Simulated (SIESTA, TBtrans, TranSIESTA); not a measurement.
# Transport through Al(111) with the stacking steps - -, part 2 of 3

A study of how the conductance of Al(111) with the stacking steps - - changes with the level of theory. The current runs along the third cell vector; the first and last atoms are layers of the leads.

SIESTA 5.4.2, TranSIESTA 5.4.2 and TBtrans 5.4.2; PBE, numerical atomic orbitals (DZP), PseudoDojo norm-conserving files converted to PSML; other levels are named step by step (the session's first sound run).

So far. Step 2 (Bulk run of the lead): SIESTA lists orbital radii in bohr. The longest on the lead's atoms, 7.97 bohr, is 4.22 Å, so two such orbitals overlap up to 8.43 Å; the nearest atoms of layers two apart are 9.47 Å apart. The projectors of the pseudopotentials let the Hamiltonian reach a little farther than the overlap. Step 3 (Self-consistent junction, 0 V, case PBE, DZP): The open region is not held to a fixed charge; it ends 6.7e-4 electron under neutrality, which is small.

**4. Transmission at zero bias, case PBE, DZP**

This step: PBE, numerical atomic orbitals (DZP), PseudoDojo norm-conserving files converted to PSML; open system by non-equilibrium Green functions (TBtrans 5.4.2).

T(E) comes from the Green function of the saved Hamiltonian with both leads attached, energy by energy.

File TBT.fdf:

```
TS.Voltage 0 eV
%block TBT.k
  18 0 0 0.0
  0 18 0 0.0
  0 0 1 0.0
%endblock TBT.k
%block TBT.Contour.line
  from -1.02 eV to 1.02 eV
  delta 0.04 eV
  method mid-rule
%endblock TBT.Contour.line
TBT.T.Bulk true
TBT.DOS.Gf true
TBT.T.Eig 0
TBT.Elecs.Eta 0.0001 eV
%include DEV.fdf
```

The run is started by

```
OMP_NUM_THREADS=1 mpirun -n 4 tbtrans TBT.fdf > dzp.tbt0.out
```

Log:

```text
[set-up: chosen lines alone; mixer, timer, moment and ruler lines and repeats of a warning are left out throughout]
                           *  WELCOME TO TBtrans  *
reinit: Reading from file TBT.fdf
reinit: System Label: DEV
tbt: Number of transport k-points = 164
tbt: Electronic temperature (reference)             =  300.0000 K
tbt: No applied bias
tbt:           >> Electrodes <<
tbt: >> Left
tbt:   Chemical shift                               =    0.000000 eV
tbt:   Electronic temperature                       =  300.000000 K
tbt:   Electrode self-energy imaginary Eta          =  0.1000E-03 eV
tbt: >> Right
tbt:   Chemical shift                               =    0.000000 eV
tbt:   Electronic temperature                       =  300.000000 K
tbt:   Electrode self-energy imaginary Eta          =  0.1000E-03 eV
ts:              >> TBtrans contour <<
 Left principal cell is extending out with 384 elements:
    Atom 3 connects with atom 1
    Orbital 37 connects with orbital 11
    Hamiltonian value: |H(37,6368)|@R=2 =  0.108E-06 eV
    Overlap          :  S(37,6368)|@R=2 =   0.00
 Right principal cell is extending out with 384 elements:
    Atom 1 connects with atom 3
    Orbital 11 connects with orbital 37
    Hamiltonian value: |H(11,9826)|@R=-2 =  0.108E-06 eV
    Overlap          :  S(11,9826)|@R=-2 =   0.00
Region (10): [A]-device
  [ 4 -- 13 ]
  [ 1 -- 3 ]
  [ 4 -- 7 ]
  [ 14 -- 16 ]
  [ 10 -- 13 ]
Region (3): [TRI] device region
tbt: [memory] sum of electrode and sparse: 11.488 MB
tbt: Estimated file size of DEV.TBT.nc: 6.743 MB
[...]
Currents (ensure entire Fermi function window):
Left -> Right, V [V] / I [A]:  0.00000     V /  0.00000     A
Left -> Right, V [V] / P [W]:  0.00000     V /  0.00000     W
```

The job ended after 24 s (4 MPI ranks of Arm Neoverse V2, shared host; peak memory 0.26 GiB).

This step gave:

```
transmission at the Fermi level : 1.172
open channels of the lead       : 1.299
conductance                     : 1.181 G₀
conductance per area            : 1.29e15 S/m²
```

One spin. Table of transmission by energy, zero at the Fermi level:

```tsv
energy (eV)	transmission
-1.000	1.06
-0.920	1.07
-0.800	1.12
-0.720	1.12
-0.600	1.08
-0.520	1.07
-0.440	1.10
-0.320	1.09
-0.240	1.10
-0.160	1.13
-0.040	1.20
0.000	1.17
0.040	1.17
0.160	1.20
0.240	1.22
0.320	1.25
0.440	1.28
0.520	1.32
0.560	1.33
0.600	1.32
0.720	1.27
0.800	1.30
0.880	1.34
0.920	1.34
1.000	1.33
```

At the mean Fermi level; k in fractions of b1, b2. Transmission by k, the first 40 of 164 rows:

```tsv
k1	k2	weight	t
-0.4444	4.23e-17	0.006173	0.9997
-0.3889	6.64e-17	0.006173	1.854
-0.3333	4.05e-17	0.006173	0.6263
-0.2778	2.93e-17	0.006173	0.9996
-0.2222	2.11e-17	0.006173	1
-0.1667	2.03e-17	0.006173	1
-0.1111	1.06e-17	0.006173	1
-0.05556	5.28e-18	0.006173	1
0	0	0.003086	1
0.5	-4.75e-17	0.003086	1.888
-0.4444	0.05556	0.006173	1.883
-0.3889	0.05556	0.006173	1.869
-0.3333	0.05556	0.006173	1.759
-0.2778	0.05556	0.006173	0.994
-0.2222	0.05556	0.006173	0.9999
-0.1667	0.05556	0.006173	1
-0.1111	0.05556	0.006173	1
-0.05556	0.05556	0.006173	1
0	0.05556	0.006173	1
0.05556	0.05556	0.006173	1
0.1111	0.05556	0.006173	1
0.1667	0.05556	0.006173	1
0.2222	0.05556	0.006173	1
0.2778	0.05556	0.006173	0.9999
0.3333	0.05556	0.006173	0.9937
0.3889	0.05556	0.006173	1.759
0.4444	0.05556	0.006173	1.869
0.5	0.05556	0.006173	1.883
-0.4444	0.1111	0.006173	1.893
-0.3889	0.1111	0.006173	0.9961
-0.3333	0.1111	0.006173	1.84
-0.2778	0.1111	0.006173	0.5365
-0.2222	0.1111	0.006173	0.9996
-0.1667	0.1111	0.006173	1
-0.1111	0.1111	0.006173	1
-0.05556	0.1111	0.006173	1
0	0.1111	0.006173	1
0.05556	0.1111	0.006173	1
0.1111	0.1111	0.006173	1
0.1667	0.1111	0.006173	1
```

Mulliken DOS an atom, one spin over height of the atomic layer and energy from the Fermi level.

Ten even steps from '_' (0.143 states/eV) to '@' (0.287 states/eV), each cell a mean:
```
++==--::--==++####++
++++------==**%%@@%%
------------------::
::----==----::::--::
--====++====----::::
::--==--==------::::
--==**==**==--====--
::--==--==----------
::==++==++==------::
--++**##**++==----::
::========--------..
::--::..::--======::
----::::::--==++**==
..::......::------::
..::--::--::------..
::----::----==**##++
..--::::::::::::::__
::------------::::..
::==++==++========::
..----::----------::
__::------::::....__
__................__
```
Columns: height of the atomic layer (Å) from 8.16 to 29.2; rows upwards: energy from the Fermi level (eV) from -1 to 1.

One spin. Open channels of the lead against energy, zero at the Fermi level:

```tsv
energy (eV)	open channels of the lead
-1.000	1.24
-0.960	1.21
-0.880	1.21
-0.840	1.24
-0.800	1.24
-0.720	1.28
-0.680	1.28
-0.640	1.24
-0.560	1.24
-0.520	1.24
-0.440	1.28
-0.400	1.28
-0.360	1.24
-0.280	1.32
-0.240	1.28
-0.200	1.26
-0.120	1.37
-0.080	1.37
-0.040	1.37
0.000	1.30
0.040	1.30
0.080	1.37
0.120	1.37
0.200	1.43
0.240	1.43
0.280	1.43
0.360	1.45
0.400	1.45
0.440	1.48
0.520	1.48
0.560	1.48
0.640	1.48
0.680	1.48
0.720	1.45
0.800	1.48
0.840	1.52
0.880	1.60
0.960	1.54
1.000	1.54
```

One spin; device region. Density of states, device against energy, zero at the Fermi level; read off at these points:

```tsv
energy (eV)	density of states, device (states/eV)
-1.000	1.56
-0.920	1.87
-0.880	1.69
-0.800	1.81
-0.720	2.08
-0.640	2.03
-0.600	1.85
-0.520	1.74
-0.440	2.21
-0.360	1.77
-0.320	1.85
-0.240	1.78
-0.160	1.99
-0.120	2.05
-0.040	1.90
0.000	1.81
0.040	1.85
0.120	2.28
0.160	2.03
0.240	2.02
0.320	1.92
0.360	1.94
0.440	2.19
0.520	1.88
0.600	1.96
0.640	2.14
0.720	1.83
0.800	1.90
0.880	2.45
0.920	2.32
1.000	2.08
```

The conductance is 1.18 G0. By hand: With G0 = 2e²/h = 77.48 µS, G = 1.18 × 77.48 µS = 91.5 µS, a resistance of 10.9 kΩ a cell. Per area that is a resistance of 7.7e-4 Ω µm², or 0.0864 fΩ m² once the contact resistance of the lead's 1.330 channels (thermal mean) is taken off.

**5. Self-consistent junction, 0 V, case basis SZP**

This step: PBE, numerical atomic orbitals (SZP), PseudoDojo norm-conserving files converted to PSML; open system by non-equilibrium Green functions (TranSIESTA 5.4.2).

Changed here: basis SZP. A smaller basis is cheaper as a rule and a larger one more complete; the conductance shows what that is worth. The electrode was run again at this level first.

File DEV.fdf:

```
SystemLabel DEV
NumberOfAtoms 16
NumberOfSpecies 1
%block ChemicalSpeciesLabel
  1 13 Al
%endblock ChemicalSpeciesLabel
LatticeConstant 1.0 Ang
%block LatticeVectors
  2.856711 0.000000 0.000000
  1.428356 2.473985 0.000000
  0.000000 0.000000 37.319921
%endblock LatticeVectors
AtomicCoordinatesFormat Ang
%block AtomicCoordinatesAndAtomicSpecies
  0.000000 0.000000 1.166248 1
  1.428356 0.824662 3.498743 1
  2.856711 1.649323 5.831238 1
  0.000000 0.000000 8.163733 1
  1.428356 0.824662 10.496228 1
  2.856711 1.649323 12.828723 1
  1.428356 0.824662 15.161218 1
  0.000000 0.000000 17.493713 1
  1.428356 0.824662 19.826208 1
  2.856711 1.649323 22.158703 1
  0.000000 0.000000 24.491198 1
  1.428356 0.824662 26.823694 1
  2.856711 1.649323 29.156189 1
  0.000000 0.000000 31.488684 1
  1.428356 0.824662 33.821179 1
  2.856711 1.649323 36.153674 1
%endblock AtomicCoordinatesAndAtomicSpecies
XC.Functional GGA
XC.Authors PBE
PAO.BasisSize SZP
PAO.EnergyShift 0.01 Ry
PAO.SplitNorm 0.15
Mesh.Cutoff 250 Ry
ElectronicTemperature 300 K
Spin non-polarized
MaxSCFIterations 200
SCF.MustConverge true
SCF.DM.Tolerance 0.002
SCF.H.Tolerance 0.03 eV
TS.SCF.DM.Tolerance 0.0001
TS.SCF.H.Tolerance 2.205e-04 Ry
SCF.Mixer.Method Pulay
SCF.Mixer.Weight 0.05
SCF.Mixer.History 10
WriteMullikenPop 1
%block kgrid.MonkhorstPack
  10 0 0 0.0
  0 10 0 0.0
  0 0 2 0.0
%endblock kgrid.MonkhorstPack
%block TS.Elecs
  Left
  Right
%endblock TS.Elecs
%block TS.Elec.Left
  HS ELEC.TSHS
  DM-init bulk
  chemical-potential Left
  semi-inf-direction -A3
  electrode-position 1
  bulk true
  Eta 0.0001 eV
  Out-of-core true
  tbt.Out-of-core false
%endblock TS.Elec.Left
%block TS.Elec.Right
  HS ELEC.TSHS
  DM-init bulk
  chemical-potential Right
  semi-inf-direction +A3
  electrode-position end -1
  bulk true
  Eta 0.0001 eV
  Out-of-core true
  tbt.Out-of-core false
%endblock TS.Elec.Right
%block TS.ChemPots
  Left
  Right
%endblock TS.ChemPots
%block TS.ChemPot.Left
  mu V/2
  contour.eq
    begin
      C-Left
      T-Left
    end
%endblock TS.ChemPot.Left
%block TS.Contour.C-Left
  part circle
  from -30.0 eV + V/2 to -10 kT + V/2
  points 25
  method g-legendre
%endblock TS.Contour.C-Left
%block TS.Contour.T-Left
  part tail
  from prev to inf
  points 10
  method g-fermi
%endblock TS.Contour.T-Left
%block TS.ChemPot.Right
  mu -V/2
  contour.eq
    begin
      C-Right
      T-Right
    end
%endblock TS.ChemPot.Right
%block TS.Contour.C-Right
  part circle
  from -30.0 eV - V/2 to -10 kT - V/2
  points 25
  method g-legendre
%endblock TS.Contour.C-Right
%block TS.Contour.T-Right
  part tail
  from prev to inf
  points 10
  method g-fermi
%endblock TS.Contour.T-Right
TS.Elecs.Neglect.Principal true
TS.Contours.Eq.Pole 2.5 eV
%block TS.Contours.nEq
  neq
%endblock TS.Contours.nEq
%block TS.Contour.nEq.neq
  part line
  from -|V|/2 - 5 kT to |V|/2 + 5 kT
  delta 0.02 eV
  method mid-rule
%endblock TS.Contour.nEq.neq
Diag.ParallelOverK true
SaveElectrostaticPotential true
DM.UseSaveDM true
SolutionMethod transiesta
TS.Voltage 0 eV
TS.SCF.dQ.Converge false
TS.Contours.nEq.Eta 0.005 eV
```

The run is started by

```
OMP_NUM_THREADS=1 mpirun -n 4 siesta DEV.fdf > szp.scf0.out
```

Log:

```text
[...]
initatomlists: Number of atoms, orbitals, and projectors:     16   144   288
siesta: k-grid: Number of k-points = 116
ts: Voltage                                         =    0.0000 Volts
Attempting to read DM, EDM from TSDE file... Failed...
Attempting to read DM from file... Failed...
InitMesh: MESH = 24 x 24 x 360 = 207360
[...]
iscf     Eharris(eV)        E_KS(eV)     FreeEng(eV)     dDmax    Ef(eV) dHmax(eV)
[...]
ts-scf:   10    -1201.808038    -1201.803142    -1201.803142  0.000084 -4.826515  0.055878
[...]
ts-scf:   12    -1201.795435    -1201.800504    -1201.800504  0.000109 -4.826515  0.001114
ts-q:    29.393     8.388     0.608     8.388     0.610 -0.134E-02
ts-scf:   13    -1201.800488    -1201.800498    -1201.800498  0.000010 -4.826515  0.000652
[...]
SCF Convergence by DM+H criterion
max |DM_out - DM_in|         :     0.0000098204
max |H_out - H_in|      (eV) :     0.0006519671
     Q(TS) - Q(dev)          :    -0.0013387682
SCF cycle converged after 13 iterations
Total charge                  [Q]  :     47.99866
Excess charge                [dQ]  : -1.33877E-03
siesta:         Total =   -1003.281883
siesta:         Fermi =      -4.826515
Job completed
```

It took 55 s on 4 MPI ranks; peak memory 0.95 GiB.

The open region is not held to a fixed charge; it ends 0.0013 electron under neutrality, which is small.

**6. Transmission at zero bias, case basis SZP**

This step: PBE, numerical atomic orbitals (SZP), PseudoDojo norm-conserving files converted to PSML; open system by non-equilibrium Green functions (TBtrans 5.4.2).

TBT.fdf is that of step 4.

The run is started by

```
OMP_NUM_THREADS=1 mpirun -n 4 tbtrans TBT.fdf > szp.tbt0.out
```

Log:

```text
[set-up: chosen lines alone; mixer, timer, moment and ruler lines and repeats of a warning are left out throughout]
                           *  WELCOME TO TBtrans  *
reinit: Reading from file TBT.fdf
reinit: System Label: DEV
tbt: Number of transport k-points = 164
tbt: Electronic temperature (reference)             =  300.0000 K
tbt: No applied bias
tbt:           >> Electrodes <<
tbt: >> Left
tbt:   Chemical shift                               =    0.000000 eV
tbt:   Electronic temperature                       =  300.000000 K
[...]
Overlap          :  S(25,4408)|@R=2 =   0.00
 Right principal cell is extending out with 384 elements:
    Atom 1 connects with atom 3
    Orbital 7 connects with orbital 25
    Hamiltonian value: |H(7,6802)|@R=-2 =  0.108E-06 eV
    Overlap          :  S(7,6802)|@R=-2 =   0.00
Region (10): [A]-device
  [ 4 -- 13 ]
  [ 1 -- 3 ]
  [ 4 -- 7 ]
  [ 14 -- 16 ]
  [ 10 -- 13 ]
Region (3): [TRI] device region
tbt: [memory] sum of electrode and sparse: 6.897 MB
tbt: Estimated file size of DEV.TBT.nc: 4.700 MB
[...]
Currents (ensure entire Fermi function window):
Left -> Right, V [V] / I [A]:  0.00000     V /  0.00000     A
Left -> Right, V [V] / P [W]:  0.00000     V /  0.00000     W
```

Wall time 11 s (4 MPI ranks); peak memory 0.19 GiB.

One spin. Transmission against energy, zero at the Fermi level:

```tsv
energy (eV)	transmission
-1.000	1.05
-0.920	1.06
-0.800	1.11
-0.720	1.12
-0.600	1.07
-0.520	1.07
-0.440	1.08
-0.400	1.09
-0.320	1.06
-0.240	1.08
-0.160	1.10
-0.040	1.18
0.000	1.17
0.040	1.17
0.160	1.20
0.240	1.21
0.320	1.25
0.440	1.28
0.520	1.33
0.560	1.33
0.600	1.33
0.720	1.30
0.800	1.30
0.880	1.34
0.920	1.33
1.000	1.33
```

The conductance is 1.17 G0, 0.60 % under that of the case PBE, DZP. Per area that is a resistance of 7.8e-4 Ω µm², or 0.0910 fΩ m² once the contact resistance of the lead's 1.330 channels (thermal mean) is taken off.

**7. Self-consistent junction, 0 V, case basis TZP**

This step: PBE, numerical atomic orbitals (TZP), PseudoDojo norm-conserving files converted to PSML; open system by non-equilibrium Green functions (TranSIESTA 5.4.2).

Changed here: basis TZP. A smaller basis is cheaper as a rule and a larger one more complete; the conductance shows what that is worth. The electrode was run again at this level first.

DEV.fdf: that of step 5 with these lines changed.

```diff
@@ -33,3 +33,3 @@
 XC.Authors PBE
-PAO.BasisSize SZP
+PAO.BasisSize TZP
 PAO.EnergyShift 0.01 Ry
```

The run is started by

```
OMP_NUM_THREADS=1 mpirun -n 4 siesta DEV.fdf > tzp.scf0.out
```

Log:

```text
[...]
initatomlists: Number of atoms, orbitals, and projectors:     16   272   288
siesta: k-grid: Number of k-points = 116
ts: Voltage                                         =    0.0000 Volts
Attempting to read DM, EDM from TSDE file... Failed...
Attempting to read DM from file... Failed...
InitMesh: MESH = 24 x 24 x 360 = 207360
[...]
iscf     Eharris(eV)        E_KS(eV)     FreeEng(eV)     dDmax    Ef(eV) dHmax(eV)
[...]
ts-scf:   30    -1200.243885    -1200.239653    -1200.239653  0.000193 -4.868798  0.021402
[...]
ts-scf:   32    -1200.233920    -1200.234853    -1200.234853  0.000077 -4.868798  0.008208
ts-q:    28.996     7.994     1.005     7.994     1.004 -0.763E-03
ts-scf:   33    -1200.235059    -1200.234955    -1200.234955  0.000034 -4.868798  0.001903
[...]
SCF Convergence by DM+H criterion
max |DM_out - DM_in|         :     0.0000343796
max |H_out - H_in|      (eV) :     0.0019034971
     Q(TS) - Q(dev)          :    -0.0007630005
SCF cycle converged after 33 iterations
Total charge                  [Q]  :     47.99924
Excess charge                [dQ]  : -7.63001E-04
siesta:         Total =   -1008.046475
siesta:         Fermi =      -4.868798
Job completed
```

Run time: 4.4 min. Hardware: 4 MPI ranks; peak memory 1.3 GiB.

The open region is not held to a fixed charge; it ends 7.6e-4 electron under neutrality, which is small.

**8. Transmission at zero bias, case basis TZP**

This step: PBE, numerical atomic orbitals (TZP), PseudoDojo norm-conserving files converted to PSML; open system by non-equilibrium Green functions (TBtrans 5.4.2).

TBT.fdf is that of step 6.

The run is started by

```
OMP_NUM_THREADS=1 mpirun -n 4 tbtrans TBT.fdf > tzp.tbt0.out
```

Log:

```text
[set-up: chosen lines alone; mixer, timer, moment and ruler lines and repeats of a warning are left out throughout]
                           *  WELCOME TO TBtrans  *
reinit: Reading from file TBT.fdf
reinit: System Label: DEV
tbt: Number of transport k-points = 164
tbt: Electronic temperature (reference)             =  300.0000 K
tbt: No applied bias
tbt:           >> Electrodes <<
tbt: >> Left
tbt:   Chemical shift                               =    0.000000 eV
tbt:   Electronic temperature                       =  300.000000 K
[...]
Overlap          :  S(49,8328)|@R=2 =   0.00
 Right principal cell is extending out with 384 elements:
    Atom 1 connects with atom 3
    Orbital 15 connects with orbital 49
    Hamiltonian value: |H(15,12850)|@R=-2 =  0.108E-06 eV
    Overlap          :  S(15,12850)|@R=-2 =   0.00
Region (10): [A]-device
  [ 4 -- 13 ]
  [ 1 -- 3 ]
  [ 4 -- 7 ]
  [ 14 -- 16 ]
  [ 10 -- 13 ]
Region (3): [TRI] device region
tbt: [memory] sum of electrode and sparse: 17.103 MB
tbt: Estimated file size of DEV.TBT.nc: 8.785 MB
[...]
Currents (ensure entire Fermi function window):
Left -> Right, V [V] / I [A]:  0.00000     V /  0.00000     A
Left -> Right, V [V] / P [W]:  0.00000     V /  0.00000     W
```

Run time: 46 s. Hardware: 4 MPI ranks; peak memory 0.23 GiB.

One spin. Transmission against energy, zero at the Fermi level:

energy (eV), transmission and a bar from the least value:
```
   -1.000       1.06 
   -0.920       1.07 
   -0.800       1.11 #####
   -0.720       1.12 ######
   -0.600       1.09 ##
   -0.520       1.08 ##
   -0.440       1.10 ####
   -0.320       1.10 ####
   -0.240       1.11 #####
   -0.160       1.15 #########
   -0.040       1.20 ##############
    0.000       1.18 ############
    0.040       1.18 ############
    0.160       1.22 ################
    0.240       1.23 #################
    0.320       1.27 #####################
    0.400       1.32 ##########################
    0.440       1.30 ########################
    0.520       1.34 ############################
    0.560       1.34 ############################
    0.600       1.33 ###########################
    0.720       1.28 ######################
    0.800       1.31 #########################
    0.880       1.36 ##############################
    0.920       1.35 #############################
    1.000       1.33 ############################
```

The conductance is 1.19 G0, 0.59 % over that of the case PBE, DZP. Per area that is a resistance of 7.7e-4 Ω µm², or 0.0820 fΩ m² once the contact resistance of the lead's 1.330 channels (thermal mean) is taken off.

**9. Self-consistent junction, 0 V, case basis SZ**

This step: PBE, numerical atomic orbitals (SZ), PseudoDojo norm-conserving files converted to PSML; open system by non-equilibrium Green functions (TranSIESTA 5.4.2).

Changed here: basis SZ. A smaller basis is cheaper as a rule and a larger one more complete; the conductance shows what that is worth. The electrode was run again at this level first.

DEV.fdf: that of step 7 with these lines changed.

```diff
@@ -33,3 +33,3 @@
 XC.Authors PBE
-PAO.BasisSize TZP
+PAO.BasisSize SZ
 PAO.EnergyShift 0.01 Ry
```

The run is started by

```
OMP_NUM_THREADS=1 mpirun -n 4 siesta DEV.fdf > sz.scf0.out
```

Log:

```text
[...]
initatomlists: Number of atoms, orbitals, and projectors:     16    64   288
siesta: k-grid: Number of k-points = 116
ts: Voltage                                         =    0.0000 Volts
Attempting to read DM, EDM from TSDE file... Failed...
Attempting to read DM from file... Failed...
InitMesh: MESH = 24 x 24 x 360 = 207360
[...]
iscf     Eharris(eV)        E_KS(eV)     FreeEng(eV)     dDmax    Ef(eV) dHmax(eV)
[...]
ts-scf:   10    -1208.096726    -1208.095774    -1208.095774  0.000117 -4.014794  0.014653
[...]
ts-scf:   12    -1208.097175    -1208.095385    -1208.095385  0.000287 -4.014794  0.001241
ts-q:    29.922     8.912     0.080     8.912     0.083 -0.303E-02
ts-scf:   13    -1208.095342    -1208.095363    -1208.095363  0.000006 -4.014794  0.000970
[...]
SCF Convergence by DM+H criterion
max |DM_out - DM_in|         :     0.0000058838
max |H_out - H_in|      (eV) :     0.0009699650
     Q(TS) - Q(dev)          :    -0.0030295610
SCF cycle converged after 13 iterations
Total charge                  [Q]  :     47.99697
Excess charge                [dQ]  : -3.02956E-03
siesta:         Total =    -995.508302
siesta:         Fermi =      -4.014794
Job completed
```

It took 12 s on 4 MPI ranks; peak memory 0.72 GiB.

The open region is not held to a fixed charge; it ends 0.0030 electron under neutrality, which is small.

(Part 2 of 3 ends here.)

[Logs are printed without paths, hosts, clocks, repeated set-up lines and the standing remarks that a program may print on its own settings, such as how far it seeks lower states.]

[Hosts, paths, dates, database ids (printed as entryN), source tags and the programs' standing remarks are cut or masked in the printed files.]

[The hand estimate by Mott's formula is printed only where it lies within 25 % of the full integral.]
